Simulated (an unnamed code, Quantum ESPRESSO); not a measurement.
# Work-function anisotropy of Mo, part 2 of 7

Which face of Mo holds its electrons most tightly, and does packing explain the order?

Quantum ESPRESSO 7.5; plane-wave DFT, PBE, GBRV ultrasoft pseudopotentials; geometry and cross-check by the unnamed code with PAW datasets.

So far. Step 2 (Geometry from the unnamed code of (110)): The relaxation lowers the energy by 8 meV an atom. Held were the atoms numbered 3, 4 and 5; the forces quoted are those on the free ones.

### 3. Self-consistent run of (110), PBE

Both faces of the slab are alike, so a plain periodic cell serves and symmetry is kept.

Level of this step: plane-wave DFT, PBE, GBRV ultrasoft pseudopotentials (Quantum ESPRESSO 7.5).

110.pbe.in

```
&control
  prefix = '110.pbe'
  outdir = './out'
  pseudo_dir = './pseudo'
  calculation = 'scf'
  tprnfor = .true.
/
&system
  ibrav = 0
  nat = 7
  ntyp = 1
  ecutwfc = 40
  ecutrho = 200
  occupations = 'smearing'
  smearing = 'mv'
  degauss = 0.02
/
&electrons
  conv_thr = 1e-07
  mixing_beta = 0.4
  electron_maxstep = 120
  mixing_mode = 'local-TF'
/
ATOMIC_SPECIES
  Mo  95.9500  mo_pbe_v1.uspp.F.UPF
CELL_PARAMETERS angstrom
  2.22738636070000 -1.57500000000000 0.00000000000000
  2.22738636070000 1.57500000000000 0.00000000000000
  0.00000000000000 0.00000000000000 29.36431816440000
ATOMIC_POSITIONS crystal
  Mo  0.000000000000 0.000000000000 0.274518073515
  Mo  0.500000000000 0.500000000000 0.347375890538
  Mo  0.000000000000 0.000000000000 0.424146498200
  Mo  0.500000000000 0.500000000000 0.500000000000
  Mo  0.000000000000 0.000000000000 0.575853501800
  Mo  0.500000000000 0.500000000000 0.652624106205
  Mo  -0.000000000000 -0.000000000000 0.725481924697
K_POINTS automatic
  12 12 1 0 0 0
```

Command:

```
> OMP_NUM_THREADS=1 mpirun -n 4 pw.x -nk 4 -in 110.pbe.in > 110.pbe.out
```

The program printed:

```text
Program PWSCF v.7.5 starts
[citation notice left out]

     Parallel version (MPI & OpenMP), running on       4 processor cores
     Number of MPI processes:                 4
     Threads/MPI process:                     1

     MPI processes distributed on     1 nodes
[...]
Current dimensions of program PWSCF are:
     Max number of different atomic species (ntypx) = 10
     Max number of k-points (npk) =  40000
     Max angular momentum in pseudopotentials (lmaxx) =  4
     Message from routine setup:
     using ibrav=0 with symmetry is DISCOURAGED, use correct ibrav instead

     K-points division:     npool     =       4
     Subspace diagonalization in iterative solution of the eigenvalue problem:
     a serial algorithm will be used

     G-vector sticks info
     --------------------
     sticks:   dense  smooth     PW     G-vecs:    dense   smooth      PW
     Sum         399     315     99                66539    47461    8959

     Using Slab Decomposition

     bravais-lattice index     =            0
     lattice parameter (alat)  =       5.1551  a.u.
     unit-cell volume          =    1390.3452 (a.u.)^3
     number of atoms/cell      =            7
     number of atomic types    =            1
     number of electrons       =        98.00
     number of Kohn-Sham states=           59
     kinetic-energy cutoff     =      40.0000  Ry
     charge density cutoff     =     200.0000  Ry
     scf convergence threshold =      1.0E-07
     mixing beta               =       0.4000
     number of iterations used =            8  local-TF  mixing
     Exchange-correlation= SLA  PW   PBE  PBE
                           (   1   4   3   4   0   0   0)

     celldm(1)=   5.155135  celldm(2)=   0.000000  celldm(3)=   0.000000
     celldm(4)=   0.000000  celldm(5)=   0.000000  celldm(6)=   0.000000

     crystal axes: (cart. coord. in units of alat)
               a(1) = (   0.816497  -0.577350   0.000000 )
               a(2) = (   0.816497   0.577350   0.000000 )
               a(3) = (   0.000000   0.000000  10.764125 )

     reciprocal axes: (cart. coord. in units 2 pi/alat)
               b(1) = (  0.612372 -0.866025  0.000000 )
               b(2) = (  0.612372  0.866025 -0.000000 )
               b(3) = ( -0.000000  0.000000  0.092901 )

     PseudoPot. # 1 for Mo read from file:
     ./pseudo/mo_pbe_v1.uspp.F.UPF
     Pseudo is Ultrasoft + core correction, Zval = 14.0
     Generated by new atomic code, or converted to UPF format
     Using radial grid of  889 points,  6 beta functions with:
                l(1) =   0
                l(2) =   0
                l(3) =   1
                l(4) =   1
                l(5) =   2
                l(6) =   2
     Q(r) pseudized with  6 coefficients,  rinner =    1.000   1.000   1.000
                                                       1.000   1.000

     atomic species   valence    mass     pseudopotential
     Mo               14.00    95.95000     Mo( 1.00)

      8 Sym. Ops., with inversion, found

   Cartesian axes

     site n.     atom                  positions (alat units)
         1        Mo     tau(   1) = (   0.0000000   0.0000000   2.9549469  )
         2        Mo     tau(   2) = (   0.8164966   0.0000000   3.7391975  )
         3        Mo     tau(   3) = (   0.0000000   0.0000000   4.5655660  )
         4        Mo     tau(   4) = (   0.8164966   0.0000000   5.3820625  )
         5        Mo     tau(   5) = (   0.0000000   0.0000000   6.1985591  )
         6        Mo     tau(   6) = (   0.8164966   0.0000000   7.0249275  )
         7        Mo     tau(   7) = (   0.0000000   0.0000000   7.8091782  )

     number of k points=    43  Marzari-Vanderbilt smearing, width (Ry)=  0.0200
                       cart. coord. in units 2pi/alat
        k(    1) = (   0.0000000   0.0000000   0.0000000), wk =   0.0138889
        k(    2) = (   0.0510310   0.0721688   0.0000000), wk =   0.0555556
        k(    3) = (   0.1020621   0.1443376   0.0000000), wk =   0.0555556
        k(    4) = (   0.1530931   0.2165064   0.0000000), wk =   0.0555556
        k(    5) = (   0.2041241   0.2886751   0.0000000), wk =   0.0555556
        k(    6) = (   0.2551552   0.3608439   0.0000000), wk =   0.0555556
        k(    7) = (  -0.3061862  -0.4330127   0.0000000), wk =   0.0277778
        k(    8) = (   0.1020621  -0.0000000   0.0000000), wk =   0.0277778
        k(    9) = (   0.1530931   0.0721688   0.0000000), wk =   0.0555556
        k(   10) = (   0.2041241   0.1443376   0.0000000), wk =   0.0555556
[...]
k(   43) = (  -0.6123724   0.0000000   0.0000000), wk =   0.0138889

     Dense  grid:    66539 G-vectors     FFT dimensions: (  24,  24, 250)

     Smooth grid:    47461 G-vectors     FFT dimensions: (  24,  24, 225)

     Check: negative core charge=   -0.000001

     Initial potential from superposition of free atoms

     starting charge      97.9926, renormalised to      98.0000

     negative rho (up, down):  4.066E-03 0.000E+00
     Starting wfcs are   91 randomized atomic wfcs

     Self-consistent Calculation

     iteration #  1     ecut=    40.00 Ry     beta= 0.40
     Davidson diagonalization with overlap
     ethr =  1.00E-02,  avg # of iterations =  2.0

     negative rho (up, down):  1.627E-03 0.000E+00

     total energy              =    -975.27675986 Ry
     estimated scf accuracy    <       3.70731182 Ry

     iteration #  2     ecut=    40.00 Ry     beta= 0.40
[...]
negative rho (up, down):  3.647E-04 0.000E+00

[...]
total energy              =    -975.17732777 Ry
     estimated scf accuracy    <       1.31153744 Ry

     iteration #  3     ecut=    40.00 Ry     beta= 0.40
[...]
negative rho (up, down):  2.649E-04 0.000E+00

[...]
total energy              =    -975.18411064 Ry
     estimated scf accuracy    <       0.17425388 Ry

     iteration #  4     ecut=    40.00 Ry     beta= 0.40
[...]
negative rho (up, down):  1.867E-04 0.000E+00

[...]
total energy              =    -975.20202484 Ry
     estimated scf accuracy    <       0.03212841 Ry

     iteration #  5     ecut=    40.00 Ry     beta= 0.40
[...]
negative rho (up, down):  1.751E-04 0.000E+00

[...]
total energy              =    -975.19550589 Ry
     estimated scf accuracy    <       0.01173407 Ry

     iteration #  8     ecut=    40.00 Ry     beta= 0.40
[...]
negative rho (up, down):  1.290E-02 0.000E+00

[...]
total energy              =    -975.19429238 Ry
     estimated scf accuracy    <       0.01114148 Ry

     iteration #  9     ecut=    40.00 Ry     beta= 0.40
[...]
negative rho (up, down):  1.167E-02 0.000E+00

[...]
total energy              =    -975.19438211 Ry
     estimated scf accuracy    <       0.00240334 Ry

     iteration # 10     ecut=    40.00 Ry     beta= 0.40
[...]
negative rho (up, down):  1.122E-02 0.000E+00

[...]
total energy              =    -975.19399165 Ry
     estimated scf accuracy    <       0.00393847 Ry

     iteration # 11     ecut=    40.00 Ry     beta= 0.40
[...]
negative rho (up, down):  5.753E-03 0.000E+00

[...]
total energy              =    -975.19416984 Ry
     estimated scf accuracy    <       0.00037968 Ry

     iteration # 12     ecut=    40.00 Ry     beta= 0.40
[...]
negative rho (up, down):  5.145E-03 0.000E+00

[...]
total energy              =    -975.19418665 Ry
     estimated scf accuracy    <       0.00009296 Ry

     iteration # 13     ecut=    40.00 Ry     beta= 0.40
[...]
negative rho (up, down):  4.307E-03 0.000E+00

[...]
total energy              =    -975.19419189 Ry
     estimated scf accuracy    <       0.00005747 Ry

     iteration # 14     ecut=    40.00 Ry     beta= 0.40
[...]
negative rho (up, down):  4.296E-03 0.000E+00

[...]
total energy              =    -975.19419611 Ry
     estimated scf accuracy    <       0.00000384 Ry

     iteration # 15     ecut=    40.00 Ry     beta= 0.40
[...]
negative rho (up, down):  4.299E-03 0.000E+00

[...]
total energy              =    -975.19419693 Ry
     estimated scf accuracy    <       0.00000022 Ry

     iteration # 16     ecut=    40.00 Ry     beta= 0.40
[...]
negative rho (up, down):  4.274E-03 0.000E+00

[...]
End of self-consistent calculation

          k = 0.0000 0.0000 0.0000 (  5871 PWs)   bands (ev):

   -52.0253 -52.0074 -51.9514 -51.8615 -51.7923 -51.7125 -51.7113 -26.6384
   -26.5212 -26.3002 -25.9694 -25.7213 -25.6894 -25.6612 -25.5993 -25.4549
   -25.4470 -25.3536 -25.3536 -25.3367 -25.3265 -25.2879 -25.2813 -25.2788
   -25.2243 -25.2206 -25.1144 -25.1144   2.2469   2.7509   3.5001   4.0430
     4.1150   4.2932   4.3905   5.9423   6.0923   6.4160   6.9016   7.3813
     7.6800   7.6991   7.8357   7.8700   7.9490   7.9991   8.0816   8.1515
     8.5027   9.1396   9.2842  10.0749  10.3981  10.4568  10.5014  10.5538
    10.7643  10.7750  10.8731

          k = 0.0510 0.0722 0.0000 (  5892 PWs)   bands (ev):

   -52.0128 -51.9957 -51.9411 -51.8533 -51.7865 -51.7060 -51.7050 -26.6113
   -26.5034 -26.2996 -26.0008 -25.7562 -25.7474 -25.6687 -25.6063 -25.5004
   -25.4411 -25.3926 -25.3916 -25.3599 -25.3453 -25.3243 -25.3150 -25.3012
   -25.2559 -25.2444 -25.1455 -25.1455   2.4709   2.9631   3.7051   4.2515
     4.3279   4.5080   4.6125   6.0055   6.1449   6.4532   6.9261   7.3978
     7.4187   7.6070   7.6970   7.7360   7.8057   7.8540   8.1505   8.3011
     8.7379   8.7847   9.5647   9.5652   9.9351  10.2320  10.3173  10.4712
    10.5286  10.7502  10.7724

          k = 0.1021 0.1443 0.0000 (  5921 PWs)   bands (ev):

   -51.9778 -51.9633 -51.9126 -51.8314 -51.7715 -51.6884 -51.6878 -26.5345
   -26.4580 -26.3106 -26.1017 -25.9150 -25.8462 -25.7314 -25.7025 -25.5895
   -25.5201 -25.5110 -25.4633 -25.4266 -25.4252 -25.3897 -25.3557 -25.3492
   -25.3179 -25.2971 -25.1764 -25.1747   3.0812   3.5120   4.1884   4.7875
     4.8178   5.0151   5.1298   6.1578   6.2548   6.5007   6.9029   7.0875
     7.1659   7.2600   7.4344   7.4853   7.6114   7.7127   7.9844   8.5181
     8.6760   8.8663   9.0482   9.4394  10.0997  10.1598  10.2641  10.3498
    10.3636  10.5274  10.7003

          k = 0.1531 0.2165 0.0000 (  5951 PWs)   bands (ev):

   -51.9275 -51.9173 -51.8726 -51.8022 -51.7534 -51.6646 -51.6643 -26.4267
   -26.4176 -26.3687 -26.2730 -26.1371 -26.0254 -25.9194 -25.8498 -25.7263
   -25.7044 -25.6513 -25.5493 -25.4635 -25.4550 -25.4504 -25.4229 -25.4003
   -25.3240 -25.3078 -25.1854 -25.1846   3.8837   4.1072   4.5264   4.9942
     5.2921   5.3978   5.4203   6.3682   6.3806   6.4316   6.5595   6.7963
     7.0187   7.1838   7.4580   7.5298   7.6284   7.7873   7.8043   8.0078
     8.0102   9.7993   9.8064  10.1956  10.2170  10.3644  10.3800  10.4412
    10.5638  10.7966  10.8934

          k = 0.2041 0.2887 0.0000 (  5955 PWs)   bands (ev):

   -51.8734 -51.8686 -51.8301 -51.7748 -51.7408 -51.6411 -51.6410 -26.4974
   -26.4854 -26.4305 -26.3969 -26.2901 -26.2458 -26.1146 -25.9892 -25.8707
   -25.7912 -25.7044 -25.6278 -25.5598 -25.5367 -25.4582 -25.4373 -25.3778
   -25.3311 -25.3148 -25.1911 -25.1884   4.3351   4.4104   4.5326   4.7452
     5.1198   5.4038   5.5050   6.1775   6.2606   6.3209   6.4698   6.6972
     6.7074   7.1411   7.1607   7.6841   7.7127   8.2861   8.3979   8.8972
     8.9731  10.2199  10.5088  10.7126  10.7238  10.7856  10.8084  10.8593
    11.0159  11.2963  11.3957

          k = 0.2552 0.3608 0.0000 (  5970 PWs)   bands (ev):

   -51.8306 -51.8299 -51.7920 -51.7571 -51.7409 -51.6241 -51.6241 -26.6347
   -26.6126 -26.5628 -26.5121 -26.4336 -26.3182 -26.2614 -25.9703 -25.8552
   -25.7848 -25.7325 -25.7002 -25.6621 -25.6583 -25.4442 -25.4109 -25.3788
   -25.3358 -25.3237 -25.1930 -25.1925   4.1963   4.2147   4.5214   4.6044
     4.9944   5.2484   5.4916   5.9984   6.0520   6.1289   6.2568   6.4585
     6.5390   6.7055   7.5606   8.0075   8.2948   8.9579   9.3381   9.9301
    10.2517  10.4362  10.7045  10.8258  10.8537  10.9194  11.0516  11.0651
    11.4247  11.4369  11.6750

[...]
the Fermi energy is     9.2646 ev

!    total energy              =    -975.19419694 Ry
     estimated scf accuracy    <       0.00000007 Ry
     smearing contrib. (-TS)   =       0.00160998 Ry
     internal energy E=F+TS    =    -975.19580692 Ry

     The total energy is F=E-TS. E is the sum of the following terms:
     one-electron contribution =  -10156.50098071 Ry
     hartree contribution      =    5096.18792226 Ry
     xc contribution           =    -135.34574498 Ry
     ewald contribution        =    4220.46299652 Ry

     convergence has been achieved in  16 iterations

     negative rho (up, down):  4.274E-03 0.000E+00

     Forces acting on atoms (cartesian axes, Ry/au):

     atom    1 type  1   force =     0.00000000    0.00000000    0.00089183
     atom    2 type  1   force =     0.00000000    0.00000000   -0.00057868
     atom    3 type  1   force =     0.00000000    0.00000000   -0.00511841
     atom    4 type  1   force =     0.00000000    0.00000000    0.00000000
     atom    5 type  1   force =     0.00000000    0.00000000    0.00511841
     atom    6 type  1   force =     0.00000000    0.00000000    0.00057868
     atom    7 type  1   force =     0.00000000    0.00000000   -0.00089183

     Total force =     0.007393     Total SCF correction =     0.000992
     SCF correction compared to forces is large: reduce conv_thr to get better values

[...]
=------------------------------------------------------------------------------=
   JOB DONE.
=------------------------------------------------------------------------------=
```

Numbers from this step:

| Quantity | Value |
| --- | --- |
| free energy | -13268.1930 eV |
| Fermi energy | 9.265 eV |

### 4. Potential by pp.x of (110)

plot_num = 11 writes the bare and Hartree potential. It leaves out exchange and correlation, which fade slowly, so it flattens close to the surface.

110.pbe.pot.in

```
&inputpp
  prefix = '110.pbe'
  outdir = './out'
  filplot = '110.pbe.pot.dat'
  plot_num = 11
/
```

Command:

```
> OMP_NUM_THREADS=1 mpirun -n 4 pp.x -in 110.pbe.pot.in > 110.pbe.pot.out
```

The program printed:

```text
[banner, memory and clock lines left out]
Program POST-PROC v.7.5 starts

          URL

     ./out/110.pbe.save/

     IMPORTANT: XC functional enforced from input :
     Exchange-correlation= PBE
                           (   1   4   3   4   0   0   0)
     Any further DFT definition will be discarded
     Please, verify this is what you really want

     Check: negative core charge=   -0.000001

     negative rho (up, down):  4.274E-03 0.000E+00

     Calling punch_plot, plot_num =  11
     Writing data to file  110.pbe.pot.dat
     Message from routine chdens:
     namelist plot not found or invalid, exiting
```

Read from the output:

```
work function of the upper face                                       : 4.579 eV
slope of the potential above                                          : 9.55e-4 eV/Å
upper vacuum line continued to the top atoms, over the Fermi level    : 4.574 eV
work function of the lower face                                       : 4.579 eV
slope of the potential below                                          : -6.40e-4 eV/Å
lower vacuum line continued to the bottom atoms, over the Fermi level : 4.576 eV
```

The potential energy, planar mean oscillates, so the rows of the table below give means over windows of 1 Å about each position, cut where the curve ends. Its maxima inside the range that stand out by 2 % of the span (Å: eV): 9.2: -3.02, 11.3: -2.09, 13.6: -2.27, 15.7: -2.27, 18.1: -2.09, 20.2: -3.02. Its minima: 8.1: -34.1, 10.2: -34.7, 12.5: -34.5, 14.7: -34.5, 16.9: -34.5, 19.1: -34.7, 21.3: -34.1.

Electrostatic potential energy of an electron; zero at the Fermi level. Table of potential energy, planar mean by z; means over each step:

| z (Å) | potential energy, planar mean (eV) |
| --- | --- |
| 0 | 4.58 |
| 1 | 4.58 |
| 2 | 4.58 |
| 3 | 4.58 |
| 4 | 4.57 |
| 5 | 4.52 |
| 6 | 3.95 |
| 7 | -2.02 |
| 8 | -27.1 |
| 9 | -7.20 |
| 10 | -25.8 |
| 11 | -9.07 |
| 12 | -19.1 |
| 13 | -16.3 |
| 14 | -12.2 |
| 15 | -23.1 |
| 16 | -6.92 |
| 17 | -27.2 |
| 18 | -4.98 |
| 19 | -26.4 |
| 20 | -8.81 |
| 21 | -23.3 |
| 22 | -10.9 |
| 23 | 3.12 |
| 24 | 4.44 |
| 25 | 4.57 |
| 26 | 4.58 |
| 27 | 4.58 |
| 28 | 4.58 |
| 29 | 4.58 |

### 5. Self-consistent run of (110), LDA

The same atoms under a second functional.

Level of this step: plane-wave DFT, LDA, GBRV ultrasoft pseudopotentials (Quantum ESPRESSO 7.5).

110.lda.in is the input of step 3 with these lines changed:

```diff
@@ -1,3 +1,3 @@
 &control
-  prefix = '110.pbe'
+  prefix = '110.lda'
   outdir = './out'
@@ -24,3 +24,3 @@
 ATOMIC_SPECIES
-  Mo  95.9500  mo_pbe_v1.uspp.F.UPF
+  Mo  95.9500  mo_lda_v1.uspp.F.UPF
 CELL_PARAMETERS angstrom
```

Command:

```
> OMP_NUM_THREADS=1 mpirun -n 4 pw.x -nk 4 -in 110.lda.in > 110.lda.out
```

The program printed:

```text
[banner, memory and clock lines left out]
Program PWSCF v.7.5 starts
[...]
Message from routine setup:
[...]
number of electrons       =        98.00
     number of Kohn-Sham states=           59
     kinetic-energy cutoff     =      40.0000  Ry
     charge density cutoff     =     200.0000  Ry
[...]
number of k points=    43  Marzari-Vanderbilt smearing, width (Ry)=  0.0200
[...]
Dense  grid:    66539 G-vectors     FFT dimensions: (  24,  24, 250)
[...]
negative rho (up, down):  4.947E-03 0.000E+00
     Starting wfcs are   91 randomized atomic wfcs
[...]
negative rho (up, down):  2.767E-03 0.000E+00
[...]
estimated scf accuracy    <       3.43892589 Ry
[...]
negative rho (up, down):  1.977E-03 0.000E+00
[...]
estimated scf accuracy    <       1.24019796 Ry
[...]
negative rho (up, down):  1.870E-03 0.000E+00
[...]
estimated scf accuracy    <       0.13463694 Ry
[...]
negative rho (up, down):  1.779E-03 0.000E+00
[...]
estimated scf accuracy    <       0.02807187 Ry
[...]
negative rho (up, down):  1.704E-03 0.000E+00
[...]
estimated scf accuracy    <       0.02839804 Ry
[...]
negative rho (up, down):  1.642E-03 0.000E+00
[...]
estimated scf accuracy    <       0.01083325 Ry
[...]
negative rho (up, down):  4.837E-03 0.000E+00
[...]
estimated scf accuracy    <       0.01271931 Ry
[...]
negative rho (up, down):  1.552E-02 0.000E+00
[...]
estimated scf accuracy    <       0.00675571 Ry
[...]
negative rho (up, down):  1.177E-02 0.000E+00
[...]
estimated scf accuracy    <       0.00316906 Ry
[...]
negative rho (up, down):  1.304E-02 0.000E+00
[...]
estimated scf accuracy    <       0.00125949 Ry
[...]
negative rho (up, down):  7.524E-03 0.000E+00
[...]
estimated scf accuracy    <       0.00036949 Ry
[...]
negative rho (up, down):  6.344E-03 0.000E+00
[...]
estimated scf accuracy    <       0.00021398 Ry
[...]
negative rho (up, down):  6.075E-03 0.000E+00
[...]
estimated scf accuracy    <       0.00007880 Ry
[...]
negative rho (up, down):  6.070E-03 0.000E+00
[...]
estimated scf accuracy    <       0.00000645 Ry
[...]
negative rho (up, down):  6.031E-03 0.000E+00
[...]
estimated scf accuracy    <       0.00000139 Ry
[...]
negative rho (up, down):  6.028E-03 0.000E+00
[...]
estimated scf accuracy    <       0.00000014 Ry
[...]
negative rho (up, down):  6.027E-03 0.000E+00
[...]
the Fermi energy is     8.9855 ev
!    total energy              =    -976.27297830 Ry
     estimated scf accuracy    <          7.9E-09 Ry
     smearing contrib. (-TS)   =       0.00144507 Ry
     internal energy E=F+TS    =    -976.27442337 Ry
[...]
one-electron contribution =  -10158.59061617 Ry
     hartree contribution      =    5096.11616085 Ry
     xc contribution           =    -134.26296458 Ry
     ewald contribution        =    4220.46299652 Ry
     convergence has been achieved in  17 iterations
     negative rho (up, down):  6.027E-03 0.000E+00
[...]
Total force =     0.035003     Total SCF correction =     0.000637
[...]
```

This step gave:

```
free energy  : -13282.8705 eV
Fermi energy : 8.986 eV
```

[end of part 2 of 7]

[Logs are printed without paths, hosts, clocks, repeated set-up lines and the standing remarks that a program may print on its own settings, such as how far it seeks lower states.]

[Hosts, paths, dates, database ids (printed as entryN), source tags and the programs' standing remarks are cut or masked in the printed files.]

[Maps of the electrostatic potential energy from the unnamed code leave out the sawtooth potential of an applied field or a dipole correction, so their vacuum need not be flat; planar profiles and work functions include it.]
